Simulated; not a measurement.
# NaI(001) slab, 2 layers: heat capacity C_V against temperature, fitted and tested on a withheld row

System: NaI(001) slab, 2 layers, 2 I and 2 Na in the cell. Cell as run: a = 4.505, b = 4.505, c = 30.270 Å, angles 90.0, 90.0, 90.0°, 4 atoms. From the study “Lattice dynamics of NaI(001) slab, 2 layers”.

Method: DFT PBE, scalar-relativistic, plane waves, PAW. Settings shared by all rows: cutoff 420 eV, 4×4×1 k-mesh, 2×2×1 q-mesh, fixed occupations. Values taken over the cell's volume include its vacuum. The program's warnings: phonon interpolation lacks quadrupole term, symmetry narrowed by fft grid and vibrations at or below zero. Without the field, the optical modes at Γ span 33 to 144 cm⁻¹. In a sheet or slab the interpolated bending branch near Γ is rough, since the rotational sum rule isn't imposed. Spin-orbit coupling is left out, which can matter for the heavy elements here. The starting cell was built on a prototype and not taken from a measurement. These are harmonic frequencies at zero temperature: anharmonic shifts, linewidths and thermal expansion are left out.

Harmonic thermodynamic functions per atom, from the density of states. Interpolated from a 2×2×1 q mesh.

Results; the value marked ? is withheld:

| temperature (K) | heat capacity C_V (J/mol-atom/K) |
| --- | --- |
| 0 | 0.00 |
| 100 | 21.46 |
| 200 | ? |
| 300 | 24.44 |
| 400 | 24.62 |
| 500 | 24.71 |
| 600 | 24.76 |
| 700 | 24.79 |
| 800 | 24.81 |
| 900 | 24.82 |
| 1000 | 24.83 |

**Question.** Choose a law, fit it, and give the withheld heat capacity C_V (temperature = 200 K).

**Law.** At high temperature the harmonic heat capacity approaches 3R as C_V = 3R (1 − Θ²/20T² + b/T⁴), a parabola in 1/T², with Θ the second-moment Debye temperature. Only rows above 0.85 × 3R are used. In symbols, C_V = c0 + c1 w + c2 w², w = 10⁴/T², with heat capacity C_V in J/mol-atom/K.

**Fit.** Least squares on 9 rows gives c0 = 24.8691, c1 = -3.9468 and c2 = 0.5377.

| temperature (K) | w | computed | fit | computed − fit |
| --- | --- | --- | --- | --- |
| 100 | 1 | 21.46 | 21.460 | 0.000 |
| 300 | 0.11111 | 24.44 | 24.437 | 0.003 |
| 400 | 0.0625 | 24.62 | 24.625 | -0.005 |
| 500 | 0.04 | 24.71 | 24.712 | -0.002 |
| 600 | 0.027778 | 24.76 | 24.760 | 0.000 |
| 700 | 0.020408 | 24.79 | 24.789 | 0.001 |
| 800 | 0.015625 | 24.81 | 24.808 | 0.002 |
| 900 | 0.012346 | 24.82 | 24.820 | 0.000 |
| 1000 | 0.01 | 24.83 | 24.830 | 0.000 |

The intercept, 24.87, stands against 3R = 24.94 J/(mol K). From the linear term, Θ = √(−20 × 10⁴ c1 / c0) = 178 K.

**Prediction.** At temperature = 200 K, w = 0.25, so the law predicts 23.916 J/mol-atom/K. The computed value is 23.91 J/mol-atom/K, within one unit of its last digit of the prediction. The row lies between fitted rows, so this is an interpolation. The miss is of the size of the rounding of the printed values.

Measured cost: 1.8 min on 8 threads of Arm Neoverse V1, shared host (DFPT phonons, PBE, NaI, 4 atoms, k-mesh 4×4×1, cutoff 420 eV, q-mesh 2×2×1).

[Hosts, paths, dates, database ids (printed as entryN), source tags and the programs' standing remarks are cut or masked in the printed files.]
